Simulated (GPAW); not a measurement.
Records of electronic-structure calculations.

```cif
data_c
_symmetry_space_group_name_H-M 'P 1'
_symmetry_Int_Tables_number 1
_cell_length_a 2.4674
_cell_length_b 2.4674
_cell_length_c 18.0000
_cell_angle_alpha 90.000
_cell_angle_beta 90.000
_cell_angle_gamma 120.000
_cell_volume 94.90
loop_
_atom_site_label
_atom_site_type_symbol
_atom_site_fract_x
_atom_site_fract_y
_atom_site_fract_z
_atom_site_occupancy
C1 C 0.66667 0.33333 0.50000 1
C2 C 0.33333 0.66667 0.50000 1
_calc_subject 'STM contrast on graphene monolayer'
_calc_method 'GPAW, PAW setups; slab in vacuum (and 1 further level or step)'
_calc_program 'GPAW 26.7.0'
_calc_settings_of_one_run 'mode pw, cutoff 500 eV, PBE, k mesh (15, 15), fermi-dirac smearing, smearing width 0.05 eV, nbands 160, dipole on, probe 6.8 Å, height 3.5 Å, vac 9 Å, STM (-0.5, 0.5) V'
_calc_cost '3 runs, 40 s in all on 1 thread of Arm Neoverse V2, shared host (the runs of this entry)'
_calc_notes 'The layer’s cell and atoms come from the relaxation; spin-orbit coupling and temperature are left out.'
_calc_work_function_both_faces '4.25 eV'
_calc_dipole_along_the_normal '8.4e-6 e Å, near the numerical noise'
```

[Logs are printed without paths, hosts, clocks, repeated set-up lines and the standing remarks that a program may print on its own settings, such as how far it seeks lower states.]

[Hosts, paths, dates, database ids (printed as entryN), source tags and the programs' standing remarks are cut or masked in the printed files.]
